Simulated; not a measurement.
# 2H-MoTe2 bilayer, AA: gap against applied field, fitted and tested on a withheld row

System: 2H-MoTe2 bilayer, AA, 4 Te and 2 Mo in the cell. Cell as run: a = 3.501, b = 3.501, c = 29.278 Å, angles 90.0, 90.0, 120.0°, 6 atoms. From the study “2H-MoTe2 bilayer (AA) in a perpendicular field”.

Method: plane-wave DFT, PBE-D4, built-in PAW; response to a field along the normal, atoms held. The program's warnings: xc potential rough in thin density. Semilocal functionals give gaps that are too small, and excitons are not included. The field series itself is without spin-orbit coupling.

The smaller of the gaps on the path and on the k-mesh, counted as 0 under 0.03 eV.

Computed values, one withheld:

| applied field (V/Å) | gap (eV) |
| --- | --- |
| -0.25 | 0.8518 |
| -0.03 | 1.0359 |
| 0 | 1.0426 |
| 0.03 | 1.0359 |
| 0.15 | ? |
| 0.25 | 0.8518 |

**Question.** What gap should the row at applied field = 0.15 V/Å hold? Fit a suitable law to the other rows.

**Law.** A field shifts band edges to first order where they sit on different layers and to second order through mixing, so the gap is fitted as a parabola in the field. In symbols, E_g = c0 + c1 F + c2 F², with gap in eV.

**Fit.** Least squares on 5 rows gives c0 = 1.03995, c1 = 0 and c2 = -3.01075.

| applied field (V/Å) | computed | fit | computed − fit |
| --- | --- | --- | --- |
| -0.25 | 0.8518 | 0.85178 | 0.00002 |
| -0.03 | 1.0359 | 1.03724 | -0.00134 |
| 0 | 1.0426 | 1.03995 | 0.00265 |
| 0.03 | 1.0359 | 1.03724 | -0.00134 |
| 0.25 | 0.8518 | 0.85178 | 0.00002 |

The linear term is 0 eV per V/Å and the quadratic one -3.01 eV per (V/Å)².

**Prediction.** At applied field = 0.15 V/Å the law predicts 0.97221 eV. The computed value is 0.9486 eV, 0.02361 below the prediction (2.4 % of it). The row lies between fitted rows, so this is an interpolation. The miss is 16 times the rms residual of the fit, 0.00146.

So the prediction fails: the law follows the fitted rows but not this one.

Measured cost of this study's runs, whether or not they are used above (PBE-D4, Te2Mo, 6 atoms, k-mesh 18×18×1, cutoff 420 eV), all on 4 threads of Intel Xeon Platinum 8488C (Sapphire Rapids), shared host:

| run | runs | wall time |
| --- | --- | --- |
| SCF, bands and DOS | 2 | 29 to 32 s each |
| SCF and bands | 4 | 20 to 22 s each |

[Hosts, paths, dates, database ids (printed as entryN), source tags and the programs' standing remarks are cut or masked in the printed files.]

[Maps of the electrostatic potential energy from the program leave out the sawtooth potential of an applied field or a dipole correction, so their vacuum need not be flat; planar profiles and work functions include it.]
